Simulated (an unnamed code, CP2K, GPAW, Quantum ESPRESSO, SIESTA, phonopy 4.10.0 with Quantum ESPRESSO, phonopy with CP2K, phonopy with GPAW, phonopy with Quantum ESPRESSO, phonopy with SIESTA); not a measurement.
# HfGe (Pm-3m): modes at Γ in several programs

Aim: the zone-centre modes of HfGe (Pm-3m) from the forces on displaced atoms, in more than one program.

Main program and level: Quantum ESPRESSO 7.5; DFT LDA, plane waves, GBRV ultrasoft pseudopotentials (first level).

The structure was built from a prototype and need not be the compound's stable phase.

## (1) The starting structure

The structure is cubic, space group Pm-3m (No. 221). The conventional cell has a = 3.254 Å, b = 3.254 Å, c = 3.254 Å, α = 90.00°, β = 90.00°, γ = 90.00°. Nearest to Hf lie 8 Ge at 2.82 Å. Ge has 8 Hf at 2.82 Å nearest. Farther neighbours are not listed.

## (2) A probe with smearing

A cheap run with smearing and empty bands tells whether the crystal has a gap, which sets the smearing width and the k meshes later on.

This step: DFT LDA, scalar-relativistic, plane waves, PAW; PAW set soft_1 (unnamed code).

The input, input.yaml:

```yaml
crystal:
  lattice:
    - [3.25441, 0.0, 0.0]
    - [0.0, 3.25441, 0.0]
    - [0.0, 0.0, 3.25441]
  atoms:
    - { symbol: Hf, position: [0.0, 0.0, 0.0] }
    - { symbol: Ge, position: [0.5, 0.5, 0.5] }
kpoints:
  mp_grid: { grid: [6, 6, 6] }
hamiltonian:
  xc: lda
  pseudopotentials: { kind: paw, paw: { folder: soft_1 }, xc_functional: pbe }
scf:
  occupations: { method: gaussian, width: 0.1 }
output:
  forces: true
  stress: true
  eigenvalues: true
```

Command:

```console
$ dft run input.yaml --threads 4 --pin off --max-ram 9216MiB --backend cpu --events-out ev --progress --plain --runs-dir out
```

Numbers of over 12 decimals in the logs are rounded to 6 here.

What it wrote:

```text
Engine: dft, aarch64-unknown-linux-gnu
Pseudopotentials: kind: paw
Pseudopotential: Hf, paw, valence charge 26, recommended cutoff 420 eV (normal), soft_1/Hf.paw
Pseudopotential: Ge, paw, valence charge 14, recommended cutoff 420 eV (normal), soft_1/Ge.paw
Functional definition: SPW92
  exchange = slater_x
  correlation = pw_c
Crystal: 2 atoms, lattice volume = 34.468 Å³
Basis set: ecut = 420 eV, 691 PW (Γ)
Bands: 24, of which v1, the nominal top of the filled ones, is band 20 counted from 1 (19 counted from 0)
Symmetry: 48 space group operations
Space group: Pm-3m (ITA 221), of the structure as read, at distance tolerance 3.3e-5 Å
k-points: 20 of 216
Non-local potential: Hf, projectors of the file, l = 0: 3, l = 1: 2, l = 2: 2, l = 3: 3
Non-local potential: Ge, projectors of the file, l = 0: 2, l = 1: 2, l = 2: 3, l = 3: 1
[...]
E_ewald      = -6765.150680
  E_core_change = 4.365414  (= ΣΔE_core)
  E_smearing   = -0.011490  (= −TS)
  E_closure    = -0.000000  (closes the sum)
  Σ components = -19693.947704   (vs F -19693.947704, Δ=0.00e0)
--- Forces (eV/Å), atoms counted from 1 ---
  atom   1  Hf     0.00000000    -0.00000000    -0.00000000
  atom   2  Ge     0.00000000     0.00000000     0.00000000
  max |Σ_I F_I| component: 3.68e-30 eV/Å
--- Stress (GPa, compression-positive) ---
        2.217555       0.000000       0.000000
        0.000000       2.217555       0.000000
        0.000000       0.000000       2.217555
  P = ⅓ Tr σ = 2.2176 GPa (22.176 kbar)
--- Band table (eV; the first three rows and the last of 20) ---
  k-point 0: bands = [... 16 lower, 6.1332, 16.1656, 16.1656, 19.9847, 19.9847, 19.9848, 21.7408, 21.7408]
  k-point 1: bands = [... 16 lower, 6.3118, 15.3776, 16.3716, 18.8872, 18.8872, 19.5095, 21.8247, 23.0779]
  k-point 2: bands = [... 16 lower, 7.5935, 12.9058, 16.8524, 17.7243, 17.7243, 21.2424, 22.0010, 25.1717]
  k-point 19: bands = [... 16 lower, 12.1280, 13.0944, 13.0944, 13.0944, 22.1295, 22.1295, 22.1295, 24.0673]
[key lines of the parts left out:]
SCF converged after 9 iterations
Free energy (F): -19693.947704 eV
Fermi energy:    17.838474 eV
```

Run time: 1.1 s. Hardware: 4 threads of Arm Neoverse V2, shared host; peak memory 0.29 GiB; 2.1 s of CPU time.

Worked out from the results:

| Quantity | Value |
| --- | --- |
| pressure | 2.218 GPa |
| volume per atom | 17.23 Å³ |
| gap on the k-mesh | 0 eV |

No gap opens on this mesh, so smearing is kept; the start stands at 2.2 GPa.

## (3) The level's own cell, Quantum ESPRESSO LDA

A level has its own equilibrium cell, which is sought here; levels that aren't relaxed below take the first one's cell. Plane waves with GBRV ultrasoft potentials: the basis doesn't move with the atoms and converges with the cutoff.

This step: DFT LDA, plane waves, GBRV ultrasoft pseudopotentials (Quantum ESPRESSO 7.5).

The input, relax.py:

```python
import os
import numpy as np
from ase.io import read, write
from ase.calculators.espresso import Espresso, EspressoProfile
from ase.constraints import FixSymmetry
from ase.optimize import BFGS
from ase.filters import FrechetCellFilter

def calculator(label):
    return Espresso(profile=EspressoProfile(command='mpirun -n 4 pw.x -nk 4', pseudo_dir=os.path.abspath('pseudo')), directory=label,
                    pseudopotentials={'Hf': 'Hf.upf', 'Ge': 'Ge.upf'}, kpts=(14, 14, 14),
                    input_data=dict(ecutwfc=61.0, ecutrho=366.0, occupations='smearing', smearing='fd', degauss=0.00735, conv_thr=1e-10,
                                    mixing_beta=0.7, electron_maxstep=200, tprnfor=True, tstress=True))

atoms = read('POSCAR')
atoms.set_constraint(FixSymmetry(atoms, symprec=1e-3))
atoms.calc = calculator('relax')
opt = BFGS(FrechetCellFilter(atoms), trajectory='relax.traj')
if not opt.run(fmax=0.002, steps=80):
    raise RuntimeError('relaxation not converged')
print('cell', atoms.cell.cellpar().round(4), 'volume per atom', round(atoms.get_volume() / len(atoms), 4))
```

The input, POSCAR:

```
Hf Ge
 1.0000000000000000
     3.2544100000000000    0.0000000000000000    0.0000000000000000
     0.0000000000000000    3.2544100000000000    0.0000000000000000
     0.0000000000000000    0.0000000000000000    3.2544100000000000
 Hf  Ge 
   1   1
Direct
  0.0000000000000000  0.0000000000000000  0.0000000000000000
  0.4999999999999999  0.4999999999999999  0.4999999999999999
```

Command:

```console
$ python relax.py
```

What it wrote:

```text
[clock times left out]
Step          Energy          fmax
BFGS:    0    -5057.502179        0.333497
BFGS:    1    -5057.506321        0.223421
BFGS:    2    -5057.509778        0.005045
BFGS:    3    -5057.509783        0.000113
cell [ 3.2783  3.2783  3.2783 90.     90.     90.    ] volume per atom 17.6171
```

Step by step:

```tsv
step	energy less that of the first step (eV)	volume (Å³)
1	0.0000	34.47
2	-0.0041	34.72
3	-0.0076	35.22
4	-0.0076	35.23
```

```tsv
conventional cell, symmetrised	before	after	change
a (Å)	3.254	3.278	+0.7 %
b (Å)	3.254	3.278	+0.7 %
c (Å)	3.254	3.278	+0.7 %
volume (Å³/atom)	17.23	17.62	+2.2 %
```

The relaxed structure:

```xyz
2
Lattice="3.2783 0.0000 0.0000 0.0000 3.2783 0.0000 0.0000 0.0000 3.2783" Properties=species:S:1:pos:R:3 pbc="T T T"
Hf    0.0000    0.0000    0.0000
Ge    1.6392    1.6392    1.6392
```

Worked out from the results:

```
volume per atom : 17.62 Å³
```

The cutoff is raised for this step, since the stress converges more slowly than the forces and a low one would shrink the cell.

## (4) Forces on displaced atoms, Quantum ESPRESSO LDA (own cell)

At the zone centre all cells move alike, so single atoms of the unit cell are moved, by 0.02 Å along the few directions that symmetry leaves unlike.

The input, forces.py:

```python
import os
import numpy as np
from ase.io import read, write
from ase.calculators.espresso import Espresso, EspressoProfile
from glob import glob

def calculator(label):
    return Espresso(profile=EspressoProfile(command='mpirun -n 4 pw.x -nk 4', pseudo_dir=os.path.abspath('pseudo')), directory=label,
                    pseudopotentials={'Hf': 'Hf.upf', 'Ge': 'Ge.upf'}, kpts=(14, 14, 14),
                    input_data=dict(ecutwfc=45.0, ecutrho=270.0, occupations='smearing', smearing='fd', degauss=0.00735, conv_thr=1e-10,
                                    mixing_beta=0.7, electron_maxstep=200, tprnfor=True, tstress=False))

forces = []
for name in sorted(glob('POSCAR-*')):
    atoms = read(name, format='vasp')
    atoms.calc = calculator(name.replace('POSCAR', 'disp'))
    forces.append(atoms.get_forces())
    print(name, 'energy', round(atoms.get_potential_energy(), 6), 'eV  largest force', round(float(abs(forces[-1]).max()), 5), 'eV/A', flush=True)
np.save('forces.npy', np.array(forces))
```

The input, POSCAR:

```
Hf Ge
 1.0000000000000000
     3.2783486000000011    0.0000000000000000    0.0000000000000000
     0.0000000000000000    3.2783486000000011    0.0000000000000000
     0.0000000000000000    0.0000000000000000    3.2783486000000011
 Hf  Ge 
   1   1
Direct
  0.0000000000000000  0.0000000000000000  0.0000000000000000
  0.5000000000000000  0.5000000000000000  0.5000000000000000
```

The input, displace.py:

```python
import phonopy
from phonopy.interface.calculator import read_crystal_structure, write_supercells_with_displacements

cell, info = read_crystal_structure('POSCAR', interface_mode='vasp')
ph = phonopy.Phonopy(cell, supercell_matrix=[1, 1, 1], primitive_matrix='P')
ph.generate_displacements(distance=0.02)
write_supercells_with_displacements('vasp', ph.supercell, ph.supercells_with_displacements)
ph.save('phonopy_disp.yaml')
print(len(ph.supercells_with_displacements), 'displaced supercells of', len(ph.supercell), 'atoms')
```

Command:

```console
$ python displace.py
$ python forces.py
```

What it wrote:

```text
POSCAR-001 energy -5057.499943 eV  largest force 0.09406 eV/A
POSCAR-002 energy -5057.500088 eV  largest force 0.09405 eV/A
```

The largest force component is 0.094 eV/Å. The forces are taken at 45 Ry, well under the cutoff of the relaxation, so they carry a larger basis error.

## (5) Force constants by phonopy, Quantum ESPRESSO LDA (own cell)

Forces over shifts give the constants, symmetry fills in the rest, and the drift of the forces is removed so that the acoustic modes vanish at Γ.

The input, phonons.py:

```python
import numpy as np
import phonopy

ph = phonopy.load('phonopy_disp.yaml', produce_fc=False, is_nac=False)
f = np.load('forces.npy')
ph.forces = f - f.mean(axis=1, keepdims=True)
ph.produce_force_constants()
ph.symmetrize_force_constants()
ph.run_qpoints([[0, 0, 0]])
print('THz', np.round(ph.qpoints.frequencies[0], 3))
ph.set_irreps([0, 0, 0], degeneracy_tolerance=0.05)
ph.show_irreps()
```

Command:

```console
$ python phonons.py
```

What it wrote:

```text
THz [-0.    -0.     0.     4.718  4.718  4.718]

-------------------------------
  Irreducible representations
-------------------------------
q-point: [0. 0. 0.]
Point group: m-3m
Point group at q-point: m-3m

Original rotation matrices:

     1         2         3         4         5         6
 --------  --------  --------  --------  --------  --------
  1  0  0  -1  0  0   0 -1  0   0  1  0  -1  0  0   1  0  0
  0  1  0   0 -1  0   1  0  0  -1  0  0   0 -1  0   0  1  0
  0  0  1   0  0 -1   0  0  1   0  0 -1   0  0  1   0  0 -1

     7         8         9        10        11        12
 --------  --------  --------  --------  --------  --------
  0  1  0   0 -1  0   1  0  0  -1  0  0   0 -1  0   0  1  0
 -1  0  0   1  0  0   0 -1  0   0  1  0  -1  0  0   1  0  0
  0  0  1   0  0 -1   0  0 -1   0  0  1   0  0 -1   0  0  1

    13        14        15        16        17        18
 --------  --------  --------  --------  --------  --------
 -1  0  0   1  0  0   0  1  0   0 -1  0   0  0  1   0  0 -1
  0  1  0   0 -1  0   1  0  0  -1  0  0   1  0  0  -1  0  0
  0  0 -1   0  0  1   0  0 -1   0  0  1   0  1  0   0 -1  0

    19        20        21        22        23        24
 --------  --------  --------  --------  --------  --------
  0  0  1   0  0 -1   0  0  1   0  0 -1   0  0  1   0  0 -1
  0 -1  0   0  1  0  -1  0  0   1  0  0   0  1  0   0 -1  0
  1  0  0  -1  0  0   0 -1  0   0  1  0  -1  0  0   1  0  0

    25        26        27        28        29        30
 --------  --------  --------  --------  --------  --------
  0  0 -1   0  0  1   0  0 -1   0  0  1   0  0 -1   0  0  1
  1  0  0  -1  0  0   0 -1  0   0  1  0  -1  0  0   1  0  0
  0 -1  0   0  1  0  -1  0  0   1  0  0   0  1  0   0 -1  0

    31        32        33        34        35        36
 --------  --------  --------  --------  --------  --------
  0  0 -1   0  0  1   0  1  0   0 -1  0   1  0  0  -1  0  0
[...]
37        38        39        40        41        42
 --------  --------  --------  --------  --------  --------
[...]
43        44        45        46        47        48
 --------  --------  --------  --------  --------  --------
[...]
Transformation matrix:

 1.000  0.000  0.000
 0.000  1.000  0.000
 0.000  0.000  1.000

Rotation matrices after transformation matrix:

     E         i        C4        S4       C4^2       sgh
 --------  --------  --------  --------  --------  --------
[...]
C4        S4       C4^2       sgh       C2        sgd
 --------  --------  --------  --------  --------  --------
[...]
C4^2       sgh       C2        sgd       C3        S6
 --------  --------  --------  --------  --------  --------
[...]
C2        sgd       C3        S6        C4        S4
 --------  --------  --------  --------  --------  --------
[...]
C3        S6        C2        sgd       C3        S6
 --------  --------  --------  --------  --------  --------
[...]
C4        S4        C3        S6        C4        S4
 --------  --------  --------  --------  --------  --------
[...]
0  1  0   0 -1  0   0  0  1   0  0 -1   0  0  1   0  0 -1
  1  0  0  -1  0  0   1  0  0  -1  0  0   0 -1  0   0  1  0

    C3        S6        C2        sgd       C3        S6
 --------  --------  --------  --------  --------  --------
  0 -1  0   0  1  0  -1  0  0   1  0  0   0 -1  0   0  1  0
  0  0  1   0  0 -1   0  0  1   0  0 -1   0  0 -1   0  0  1
 -1  0  0   1  0  0   0  1  0   0 -1  0   1  0  0  -1  0  0

    C2        sgd       C3        S6        C4        S4
 --------  --------  --------  --------  --------  --------
 -1  0  0   1  0  0   0  1  0   0 -1  0   1  0  0  -1  0  0
  0  0 -1   0  0  1   0  0 -1   0  0  1   0  0 -1   0  0  1
  0 -1  0   0  1  0  -1  0  0   1  0  0   0  1  0   0 -1  0

Character table:

  1 (  -0.000): T1u
    ( 3,   0.0) ( 3, 180.0) ( 1,   0.0) ( 1, 180.0) ( 1, 180.0) ( 1,   0.0)
    ( 1,   0.0) ( 1, 180.0) ( 1, 180.0) ( 1,   0.0) ( 1, 180.0) ( 1,   0.0)
    ( 1, 180.0) ( 1,   0.0) ( 1, 180.0) ( 1,   0.0) ( 0,   0.0) ( 0,   0.0)
    ( 1, 180.0) ( 1,   0.0) ( 0,   0.0) ( 0,   0.0) ( 1,   0.0) ( 1, 180.0)
    ( 0,   0.0) ( 0,   0.0) ( 1, 180.0) ( 1,   0.0) ( 0,   0.0) ( 0,   0.0)
    ( 1,   0.0) ( 1, 180.0) ( 0,   0.0) ( 0,   0.0) ( 1,   0.0) ( 1, 180.0)
    ( 0,   0.0) ( 0,   0.0) ( 1, 180.0) ( 1,   0.0) ( 0,   0.0) ( 0,   0.0)
    ( 1, 180.0) ( 1,   0.0) ( 0,   0.0) ( 0,   0.0) ( 1,   0.0) ( 1, 180.0)

  4 (   4.718): T1u
    ( 3,   0.0) ( 3, 180.0) ( 1,   0.0) ( 1, 180.0) ( 1, 180.0) ( 1,   0.0)
    ( 1,   0.0) ( 1, 180.0) ( 1, 180.0) ( 1,   0.0) ( 1, 180.0) ( 1,   0.0)
    ( 1, 180.0) ( 1,   0.0) ( 1, 180.0) ( 1,   0.0) ( 0,   0.0) ( 0,   0.0)
    ( 1, 180.0) ( 1,   0.0) ( 0,   0.0) ( 0,   0.0) ( 1,   0.0) ( 1, 180.0)
    ( 0,   0.0) ( 0,   0.0) ( 1, 180.0) ( 1,   0.0) ( 0,   0.0) ( 0,   0.0)
    ( 1,   0.0) ( 1, 180.0) ( 0,   0.0) ( 0,   0.0) ( 1,   0.0) ( 1, 180.0)
    ( 0,   0.0) ( 0,   0.0) ( 1, 180.0) ( 1,   0.0) ( 0,   0.0) ( 0,   0.0)
    ( 1, 180.0) ( 1,   0.0) ( 0,   0.0) ( 0,   0.0) ( 1,   0.0) ( 1, 180.0)
```

Worked out from the results:

| Property | Result |
| --- | --- |
| highest optical zone-centre mode (no LO-TO term) | 157.4 cm⁻¹ |
| lowest optical zone-centre mode | 157.4 cm⁻¹ |

No LO-TO term; unit eigenvectors of the mass-weighted matrix. The modes at Γ (shares of kinetic energy by element, %):

```tsv
mode	frequency (cm⁻¹)	symmetry	Hf %	Ge %
1	0.0	T1u	71	29
2	0.0	T1u	71	29
3	0.0	T1u	71	29
4	157.4	T1u	29	71
5	157.4	T1u	29	71
6	157.4	T1u	29	71
```

Displacements in mode 6 (157.4 cm⁻¹), the largest set to 1:
```
Hf1  0.00  0.00 -0.41
Ge2  0.00  0.00  1.00
```

The lowest optical mode at Γ lies at 157 cm⁻¹.

## (6) Forces on displaced atoms, GPAW LDA

Plane waves don't move with the atoms and converge with the cutoff; the PAW setups add fixed atomic parts.

This step: DFT LDA, scalar-relativistic, plane waves, GPAW PAW setups (GPAW 26.7.0).

The input, forces.py:

```python
import os
import numpy as np
from ase.io import read, write
from gpaw import GPAW, PW, FermiDirac
from glob import glob
from ase.parallel import parprint, world

def calculator(label):
    return GPAW(mode=PW(600), xc='LDA', kpts={'size': (12, 12, 12), 'gamma': True}, occupations=FermiDirac(0.1),
                convergence={'forces': 1e-4, 'density': 1e-7}, maxiter=200, txt=label + '.txt')

forces = []
for name in sorted(glob('POSCAR-*')):
    atoms = read(name, format='vasp')
    atoms.calc = calculator(name.replace('POSCAR', 'disp'))
    forces.append(atoms.get_forces())
    parprint(name, 'energy', round(atoms.get_potential_energy(), 6), 'eV  largest force', round(float(abs(forces[-1]).max()), 5), 'eV/A', flush=True)
if world.rank == 0:
    np.save('forces.npy', np.array(forces))
```

POSCAR is that of step 4.

displace.py is that of step 4.

Command:

```console
$ python displace.py
$ mpirun -n 4 gpaw python forces.py
```

What it wrote:

```text
POSCAR-001 energy -14.22685 eV  largest force 0.09557 eV/A
POSCAR-002 energy -14.22685 eV  largest force 0.09557 eV/A
```

Numbers from this step:

```yaml
net_force_left_over_by_displaced_cell: 0, 0 eV/Å
```

The largest force component is 0.096 eV/Å.

(Part 1 of 2 ends here.)

[Host names and launcher messages were left out of these logs when they were recorded.]

[Logs are printed without paths, hosts, clocks, repeated set-up lines and the standing remarks that a program may print on its own settings, such as how far it seeks lower states.]

[Hosts, paths, dates, database ids (printed as entryN), source tags and the programs' standing remarks are cut or masked in the printed files.]
